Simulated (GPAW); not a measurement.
# Geometry or basis: what sets the conductance of a Sn chain with a Se atom on top of one atom

Aim: the conductance of a Sn chain with a Se atom on top of one atom after relaxation, and whether geometry, basis or functional moves it most.

Main program and level: GPAW 26.7.0; GPAW LCAO, PAW setups; relaxation of the junction within the symmetry of its start, lead ends held, in the first sound run; inputs show where later runs differ.

## (1) The starting structure

The cell holds 14 atoms: 13 Sn and 1 Se. Cell: a = 9.000 Å, b = 9.000 Å, c = 35.750 Å, α = 90.0°, β = 90.0°, γ = 90.0°. Regions: left lead, 6 atoms (6 Sn); channel, 2 atoms (1 Sn and 1 Se); right lead, 6 atoms (6 Sn). Vacuum lies along a and b. The structure is stacked along c, and the current runs across the ab planes.

## (2) Relaxation

Transmission follows bond lengths closely, so the atoms between the held lead ends are relaxed first, within whatever symmetry the start has.

Contents of run.py:

```python
import json
from ase import Atoms
from ase.constraints import FixAtoms
from ase.optimize import BFGS
from gpaw import GPAW, FermiDirac

device = Atoms(
    ['Sn', 'Sn', 'Sn', 'Sn', 'Sn', 'Sn', 'Sn', 'Se', 'Sn', 'Sn', 'Sn', 'Sn', 'Sn', 'Sn'],
    positions=[
        [4.50000, 4.50000, 1.37500],
        [4.50000, 4.50000, 4.12500],
        [4.50000, 4.50000, 6.87500],
        [4.50000, 4.50000, 9.62500],
        [4.50000, 4.50000, 12.37500],
        [4.50000, 4.50000, 15.12500],
        [4.50000, 4.50000, 17.87500],
        [6.87190, 4.50000, 17.87500],
        [4.50000, 4.50000, 20.62500],
        [4.50000, 4.50000, 23.37500],
        [4.50000, 4.50000, 26.12500],
        [4.50000, 4.50000, 28.87500],
        [4.50000, 4.50000, 31.62500],
        [4.50000, 4.50000, 34.37500]],
    cell=[[9.0, 0.0, 0.0], [0.0, 9.0, 0.0], [0.0, 0.0, 35.75]],
    pbc=True)

device.set_constraint(FixAtoms([0, 1, 2, 3, 4, 9, 10, 11, 12, 13]))
device.calc = GPAW(mode='lcao', basis='dzp', xc='PBE', h=0.18,
                   kpts={'size': (1, 1, 2), 'gamma': True},
                   symmetry={'tolerance': 1e-3, 'extra_ids': [1, 1, 1, 1, 1, 0, 0, 0, 0, 1, 1, 1, 1, 1]},
                   occupations=FermiDirac(0.1), maxiter=250,
                   mixer=dict(beta=0.1, nmaxold=8, weight=100.0),
                   convergence=dict(density=0.0001), txt='relax.txt')
path = []
opt = BFGS(device, maxstep=0.15)
opt.attach(lambda: path.append((device.get_potential_energy(), device.positions.tolist(), device.get_forces().tolist())))
relaxed = bool(opt.run(fmax=0.05, steps=50))
json.dump(dict(relaxed=relaxed, path=path, positions=device.positions.tolist(), moments=device.get_magnetic_moments().tolist(),
               forces=device.get_forces(apply_constraint=False).tolist()), open('result.json', 'w'))
```

The run is started by

```console
> OMP_NUM_THREADS=1 OPENBLAS_NUM_THREADS=1 python run.py
```

The program printed:

```text
Step          Energy          fmax
BFGS:    0      -33.398881        1.992059
BFGS:    1      -33.489291        1.243875
BFGS:    2      -33.574490        0.546258
BFGS:    3      -33.597133        0.651152
BFGS:    4      -33.628443        0.982889
BFGS:    5      -33.677379        1.071801
BFGS:    6      -33.760618        1.241792
BFGS:    7      -33.898931        1.717514
BFGS:    8      -34.042499        1.814992
BFGS:    9      -34.167027        1.580987
BFGS:   10      -34.295126        1.163623
BFGS:   11      -34.484743        0.992264
BFGS:   12      -34.598617        0.553886
BFGS:   13      -34.621696        0.285223
BFGS:   14      -34.625953        0.077204
BFGS:   15      -34.626382        0.069774
BFGS:   16      -34.626347        0.043002
```

It took 9.2 min on 1 thread of Arm Neoverse V2, shared host; peak memory 1.6 GiB.

Step by step:

| step | energy less that of the first step (eV) | largest force (eV/Å) |
| --- | --- | --- |
| 1 | 0.0000 | 1.9921 |
| 2 | -0.0908 | 1.2439 |
| 3 | -0.1783 | 0.5463 |
| 4 | -0.2034 | 0.6512 |
| 5 | -0.2397 | 0.9829 |
| 6 | -0.2972 | 1.0718 |
| 7 | -0.3908 | 1.2418 |
| 8 | -0.5398 | 1.7175 |
| 9 | -0.6888 | 1.8150 |
| 10 | -0.8154 | 1.5810 |
| 11 | -0.9426 | 1.1636 |
| 12 | -1.1273 | 0.9923 |
| 13 | -1.2310 | 0.5539 |
| 14 | -1.2475 | 0.2852 |
| 15 | -1.2486 | 0.0772 |
| 16 | -1.2491 | 0.0698 |
| 17 | -1.2493 | 0.0430 |

The atoms that moved most (Å):

```csv
atom,dx,dy,dz,length
Sn6,0.775,0.000,0.070,0.778
Sn9,0.775,0.000,-0.070,0.778
Sn7,-0.687,0.000,0.000,0.687
Se8,-0.431,0.000,0.000,0.431
```

The relaxation lowered the energy of the cell by 1.25 eV (energies extrapolated to zero smearing; the optimiser's log prints free energies). The largest force left on a free atom is 0.043 eV/Å.

## (3) GPAW, dzp

The script solves lead and junction separately, takes H and S in the orbital basis, and joins semi-infinite leads through their self-energies; the dzp basis is the working standard.

This step: GPAW LCAO, PAW setups; Landauer transmission from Green's functions with principal layers (ASE), zero bias (GPAW 26.7.0).

Contents of run.py:

```python
import json
import numpy as np
from ase import Atoms
from ase.transport.calculators import TransportCalculator
from gpaw import GPAW, FermiDirac
from gpaw.lcao.tools import get_lcao_hamiltonian
from scipy.linalg import eigh

# The junction with lead layers at both ends, along the third cell vector
device = Atoms(
    ['Sn', 'Sn', 'Sn', 'Sn', 'Sn', 'Sn', 'Sn', 'Se', 'Sn', 'Sn', 'Sn', 'Sn', 'Sn', 'Sn'],
    positions=[
        [4.50000, 4.50000, 1.37500],
        [4.50000, 4.50000, 4.12500],
        [4.50000, 4.50000, 6.87500],
        [4.50000, 4.50000, 9.62500],
        [4.50000, 4.50000, 12.37500],
        [5.27528, 4.50000, 15.19540],
        [3.81304, 4.50000, 17.87500],
        [6.44046, 4.50000, 17.87500],
        [5.27528, 4.50000, 20.55460],
        [4.50000, 4.50000, 23.37500],
        [4.50000, 4.50000, 26.12500],
        [4.50000, 4.50000, 28.87500],
        [4.50000, 4.50000, 31.62500],
        [4.50000, 4.50000, 34.37500]],
    cell=[[9.0, 0.0, 0.0], [0.0, 9.0, 0.0], [0.0, 0.0, 35.75]],
    pbc=True)

# One principal layer of the lead: the first 3 atoms of the device
lead = Atoms(
    ['Sn', 'Sn', 'Sn'],
    positions=[
        [4.50000, 4.50000, 1.37500],
        [4.50000, 4.50000, 4.12500],
        [4.50000, 4.50000, 6.87500]],
    cell=[[9.0, 0.0, 0.0], [0.0, 9.0, 0.0], [0.0, 0.0, 8.25]],
    pbc=True)

settings = dict(mode='lcao', basis='dzp', xc='PBE', h=0.2,
                occupations=FermiDirac(0.1), maxiter=250,
                mixer=dict(beta=0.1, nmaxold=8, weight=100.0),
                convergence=dict(density=0.0001))
energies = np.arange(-2, 2 + 1e-9, 0.025)
eta = 0.0001
n1, n2 = 1, 1
# k and -k transmit alike, so half of the mesh across the current serves
mesh = [(i, j) for i in range(n1) for j in range(n2) if (i, j) <= (-i % n1, -j % n2)]
weights = np.array([1 if (i, j) == (-i % n1, -j % n2) else 2 for i, j in mesh]) / (n1 * n2)

# [... helper functions left out ...]
fermi_lead = ground_state(lead, (1, 1, 14), 'lead.txt')
fermi_device = ground_state(device, (1, 1, 2), 'device.txt')
# [... loop over the mesh left out, but for ...]
        # Shift the lead onto the potential of the device's first layer
        shift = ((H[:, 0, 0] - H0[:, 0, 0]) / S0[0, 0]).real.mean()
# [...]
kT = 8.617333e-5 * 300
bias = [0.1, 0.2, 0.5, 1.0, 1.5, 2.0]
# [... integrals and printing left out ...]
```

The program printed:

```text
basis functions: device 312, principal layer 69
Fermi level: lead -2.9469 eV, device -2.7518 eV; lead shifted by 0.0075 eV
largest coupling past the next layer 3.84e-07 eV, largest misfit of the first layer 0.017 eV
  E-E_F (eV)   T (one spin)  [channel counts left out]
    -2.000    5.1671e-01
    -1.975    5.1155e-01
    -1.950    5.0537e-01
    -1.925    4.9817e-01
    -1.900    4.8992e-01
    -1.875    4.8056e-01
    -1.850    4.7002e-01
    -1.825    4.5818e-01
    -1.800    4.4490e-01
    -1.775    4.2999e-01
    -1.750    4.1319e-01
    -1.725    3.9420e-01
    -1.700    3.7260e-01
    -1.675    3.4786e-01
    -1.650    3.1929e-01
    -1.625    2.8606e-01
[...]
1.825    1.7312e+00
     1.850    1.7035e+00
     1.875    1.6763e+00
     1.900    1.6495e+00
     1.925    1.6232e+00
     1.950    1.5974e+00
     1.975    1.5720e+00
     2.000    1.5470e+00
conductance at 300 K: 1.428 G0 a cell; thermopower 0.7191 uV/K
current from the zero-bias T(E) at 0.1 V: 11.055 uA
current from the zero-bias T(E) at 0.2 V: 22.062 uA
current from the zero-bias T(E) at 0.5 V: 55.061 uA
current from the zero-bias T(E) at 1.0 V: 116.86 uA
current from the zero-bias T(E) at 1.5 V: 183.91 uA
current from the zero-bias T(E) at 2.0 V: 248.59 uA
```

Wall time 53 s (1 thread); peak memory 1.2 GiB.

Numbers from this step:

```
conductance                                    : 1.428 G₀
largest coupling past the next principal layer : 3.84e-7 eV
largest misfit of the first principal layer    : 0.01729 eV
shift that aligns the lead                     : 0.007522 eV
basis functions of the junction                : 312
basis functions of a principal layer           : 69
transmission at the Fermi level (one spin)     : 1.432
```

One spin. Transmission, zone mean against energy, zero at the Fermi level:

```csv
energy (eV),"transmission, zone mean"
-2.000,0.517
-1.900,0.490
-1.800,0.445
-1.700,0.373
-1.600,0.247
-1.500,0.0309
-1.400,0.626
-1.325,0.995
-1.300,0.968
-1.200,0.826
-1.100,0.730
-1.000,0.662
-0.900,0.606
-0.800,0.526
-0.700,0.767
-0.600,0.910
-0.500,1.04
-0.400,1.17
-0.300,1.28
-0.200,1.37
-0.100,1.43
0.000,1.43
0.100,1.40
0.200,1.44
0.300,1.71
0.400,2.11
0.500,2.41
0.600,2.59
0.700,2.69
0.800,2.73
0.850,2.74
0.900,2.73
1.000,2.69
1.100,2.62
1.200,2.51
1.300,2.39
1.400,2.26
1.500,2.13
1.600,2.00
1.700,1.88
1.800,1.76
1.900,1.65
2.000,1.55
```

Not self-consistent under bias; the bias window is split evenly. The current through one cell, from the zero-bias transmission by bias:

```csv
bias (V),"current through one cell, from the zero-bias transmission (μA)"
0.100,11.1
0.200,22.1
0.500,55.1
1.000,117
1.500,184
2.000,249
```

Transmission of the three most open eigenchannels against energy, zero at the Fermi level:

| energy (eV) | channel 1 | channel 2 | channel 3 |
| --- | --- | --- | --- |
| -2.000 | 0.517 | 0 | 0 |
| -1.900 | 0.490 | 0 | 0 |
| -1.800 | 0.445 | 0 | 0 |
| -1.700 | 0.373 | 0 | 0 |
| -1.600 | 0.247 | 0 | 0 |
| -1.500 | 0.0309 | 0 | 0 |
| -1.400 | 0.626 | 0 | 0 |
| -1.300 | 0.968 | 0 | 0 |
| -1.200 | 0.826 | 0 | 0 |
| -1.100 | 0.730 | 0 | 0 |
| -1.000 | 0.662 | 0 | 0 |
| -0.900 | 0.606 | 3.6e-12 | 0 |
| -0.800 | 0.525 | 7.2e-4 | 2.2e-4 |
| -0.700 | 0.649 | 0.0794 | 0.0386 |
| -0.600 | 0.707 | 0.125 | 0.0778 |
| -0.500 | 0.754 | 0.167 | 0.122 |
| -0.400 | 0.793 | 0.209 | 0.167 |
| -0.300 | 0.826 | 0.252 | 0.206 |
| -0.200 | 0.854 | 0.296 | 0.220 |
| -0.100 | 0.882 | 0.346 | 0.203 |
| 0.000 | 0.904 | 0.394 | 0.134 |
| 0.100 | 0.922 | 0.443 | 0.0362 |
| 0.200 | 0.936 | 0.494 | 0.0108 |
| 0.300 | 0.948 | 0.546 | 0.216 |
| 0.400 | 0.960 | 0.599 | 0.551 |
| 0.500 | 0.974 | 0.788 | 0.649 |
| 0.600 | 0.988 | 0.908 | 0.693 |
| 0.700 | 0.998 | 0.966 | 0.725 |
| 0.800 | 0.995 | 0.992 | 0.748 |
| 0.900 | 0.998 | 0.974 | 0.762 |
| 1.000 | 0.986 | 0.937 | 0.770 |
| 1.100 | 0.954 | 0.888 | 0.774 |
| 1.200 | 0.903 | 0.834 | 0.775 |
| 1.300 | 0.836 | 0.782 | 0.774 |
| 1.400 | 0.771 | 0.759 | 0.733 |
| 1.500 | 0.765 | 0.687 | 0.677 |
| 1.600 | 0.759 | 0.647 | 0.595 |
| 1.700 | 0.751 | 0.610 | 0.516 |
| 1.800 | 0.741 | 0.576 | 0.442 |
| 1.900 | 0.730 | 0.545 | 0.375 |
| 2.000 | 0.718 | 0.514 | 0.315 |

Couplings past the next layer reach 3.8e-7 eV, small enough to drop; the matrix elements of the cell's first layer differ from the bulk lead's by up to 0.017 eV. That layer keeps its own values in the calculation, and only beyond it is the lead taken as perfect. The Fermi levels of lead and junction count from different zeros of potential, one for each periodic cell; with both set to zero, the small remaining shift is what aligns them. By hand: G = 1.428 × 77.48 μS = 111 μS, a resistance of 9.04 kΩ; at 0.1 V a linear junction would pass 11.1 μA, and the integral over the bias window gives 11.1 μA.

## (4) Single-zeta polarised basis

The second zeta is dropped, the polarisation orbitals stay.

run.py: that of step 3 with these lines changed.

```diff
@@ -39,3 +39,3 @@
 
-settings = dict(mode='lcao', basis='dzp', xc='PBE', h=0.2,
+settings = dict(mode='lcao', basis='szp(dzp)', xc='PBE', h=0.2,
                 occupations=FermiDirac(0.1), maxiter=250,
```

The program printed:

```text
basis functions: device 191, principal layer 42
Fermi level: lead -3.2113 eV, device -2.9614 eV; lead shifted by 0.0025 eV
largest coupling past the next layer 3.63e-07 eV, largest misfit of the first layer 0.018 eV
  E-E_F (eV)   T (one spin)  channels
    -2.000    4.5747e-01    1.0000
    -1.975    4.5451e-01    1.0000
    -1.950    4.5036e-01    1.0000
    -1.925    4.4503e-01    1.0000
    -1.900    4.3847e-01    1.0000
    -1.875    4.3064e-01    1.0000
    -1.850    4.2144e-01    1.0000
    -1.825    4.1075e-01    1.0000
    -1.800    3.9841e-01    1.0000
    -1.775    3.8420e-01    1.0000
    -1.750    3.6785e-01    1.0000
    -1.725    3.4900e-01    1.0000
    -1.700    3.2719e-01    1.0000
    -1.675    3.0183e-01    1.0000
    -1.650    2.7219e-01    1.0000
    -1.625    2.3739e-01    1.0000
[...]
1.825    1.6890e+00    3.0000
     1.850    1.6630e+00    3.0000
     1.875    1.6375e+00    3.0000
     1.900    1.6125e+00    3.0000
     1.925    1.5881e+00    3.0000
     1.950    1.5641e+00    3.0000
     1.975    1.5407e+00    3.0000
     2.000    1.5178e+00    3.0000
conductance at 300 K: 1.5396 G0 a cell; thermopower 0.6168 uV/K
current from the zero-bias T(E) at 0.1 V: 11.911 uA
current from the zero-bias T(E) at 0.2 V: 23.722 uA
current from the zero-bias T(E) at 0.5 V: 58.229 uA
current from the zero-bias T(E) at 1.0 V: 120.06 uA
current from the zero-bias T(E) at 1.5 V: 187.53 uA
current from the zero-bias T(E) at 2.0 V: 252.12 uA
```

The job ended after 36 s (1 thread; peak memory 1.2 GiB).

Numbers from this step:

* conductance: 1.540 G₀
* largest coupling past the next principal layer: 3.63e-7 eV
* largest misfit of the first principal layer: 0.01778 eV
* shift that aligns the lead: 0.002471 eV
* basis functions of the junction: 191
* basis functions of a principal layer: 42
* transmission at the Fermi level (one spin): 1.546
* open channels of the lead at the Fermi level (one spin): 3

One spin. Table of transmission, zone mean by energy, zero at the Fermi level:

energy (eV), transmission, zone mean and a bar:
```
   -2.000       0.46 #####
   -1.900       0.44 #####
   -1.800       0.40 ####
   -1.700       0.33 ####
   -1.600       0.20 ##
   -1.500       0.00 
   -1.400       0.80 #########
   -1.350       1.00 ###########
   -1.300       0.95 ##########
   -1.200       0.81 #########
   -1.100       0.72 ########
   -1.000       0.66 #######
   -0.900       0.61 #######
   -0.800       0.55 ######
   -0.700       0.77 ########
   -0.600       0.93 ##########
   -0.500       1.07 ############
   -0.400       1.21 #############
   -0.300       1.34 ###############
   -0.200       1.46 ################
   -0.100       1.53 #################
    0.000       1.55 #################
    0.100       1.50 ################
    0.200       1.47 ################
    0.300       1.64 ##################
    0.400       2.06 #######################
    0.500       2.41 ##########################
    0.600       2.60 #############################
    0.700       2.70 ##############################
    0.800       2.74 ##############################
    0.825       2.74 ##############################
    0.900       2.72 ##############################
    1.000       2.67 #############################
    1.100       2.58 ############################
    1.200       2.47 ###########################
    1.300       2.34 ##########################
    1.400       2.21 ########################
    1.500       2.08 #######################
    1.600       1.95 #####################
    1.700       1.83 ####################
    1.800       1.72 ###################
    1.900       1.61 ##################
    2.000       1.52 #################
```

Crossings of the lead's bands, unfolded to its shortest repeat. The open channels, zone mean by energy, zero at the Fermi level:

```
energy (eV)  open channels, zone mean
     -2.000                         1
     -1.900                         1
     -1.800                         1
     -1.700                         1
     -1.600                         1
     -1.500                         1
     -1.400                         1
     -1.300                         1
     -1.200                         1
     -1.100                         1
     -1.000                         1
     -0.900                         1
     -0.800                         1
     -0.700                         3
     -0.600                         3
     -0.500                         3
     -0.400                         3
     -0.300                         3
     -0.200                         3
     -0.100                         3
      0.000                         3
      0.100                         3
      0.200                         3
      0.300                         3
      0.400                         3
      0.500                         3
      0.600                         3
      0.700                         3
      0.800                         3
      0.900                         3
      1.000                         3
      1.100                         3
      1.200                         3
      1.300                         3
      1.400                         3
      1.500                         3
      1.600                         3
      1.700                         3
      1.800                         3
      1.900                         3
      2.000                         3
```

Not self-consistent under bias; the bias window is split evenly. Current through one cell, from the zero-bias transmission against bias:

| bias (V) | current through one cell, from the zero-bias transmission (μA) |
| --- | --- |
| 0.100 | 11.9 |
| 0.200 | 23.7 |
| 0.500 | 58.2 |
| 1.000 | 120 |
| 1.500 | 188 |
| 2.000 | 252 |

Table of transmission of the three most open eigenchannels by energy, zero at the Fermi level:

```
energy (eV)  channel 1  channel 2  channel 3
     -2.000      0.457          0          0
     -1.900      0.438          0          0
     -1.800      0.398          0          0
     -1.700      0.327          0          0
     -1.600      0.196          0          0
     -1.500    0.00237          0          0
     -1.400      0.805          0          0
     -1.300      0.947          0          0
     -1.200      0.812          0          0
     -1.100      0.724          0          0
     -1.000      0.662          0          0
     -0.900      0.612    1.4e-12          0
     -0.800      0.553     6.5e-9     1.7e-9
     -0.700      0.647     0.0786     0.0449
     -0.600      0.709      0.129     0.0913
     -0.500      0.755      0.173      0.143
     -0.400      0.793      0.218      0.199
     -0.300      0.826      0.266      0.252
     -0.200      0.856      0.317      0.286
     -0.100      0.883      0.369      0.279
      0.000      0.906      0.421      0.219
      0.100      0.925      0.473      0.107
      0.200      0.939      0.525    0.00350
      0.300      0.952      0.577      0.110
      0.400      0.966      0.628      0.462
      0.500      0.980      0.751      0.674
      0.600      0.993      0.897      0.712
      0.700      0.999      0.964      0.739
      0.800      0.993      0.988      0.756
      0.900      0.998      0.959      0.767
      1.000      0.982      0.915      0.773
      1.100      0.946      0.861      0.776
      1.200      0.889      0.806      0.777
      1.300      0.817      0.775      0.753
      1.400      0.771      0.734      0.704
      1.500      0.768      0.661      0.649
      1.600      0.761      0.623      0.565
      1.700      0.754      0.589      0.486
      1.800      0.744      0.558      0.413
      1.900      0.734      0.530      0.349
      2.000      0.722      0.504      0.292
```

The conductance, 1.54 G₀, lies 7.8 % above that of the dzp run.

[end of part 1 of 2]

[Logs are printed without paths, hosts, clocks, repeated set-up lines and the standing remarks that a program may print on its own settings, such as how far it seeks lower states.]

[Hosts, paths, dates, database ids (printed as entryN), source tags and the programs' standing remarks are cut or masked in the printed files.]
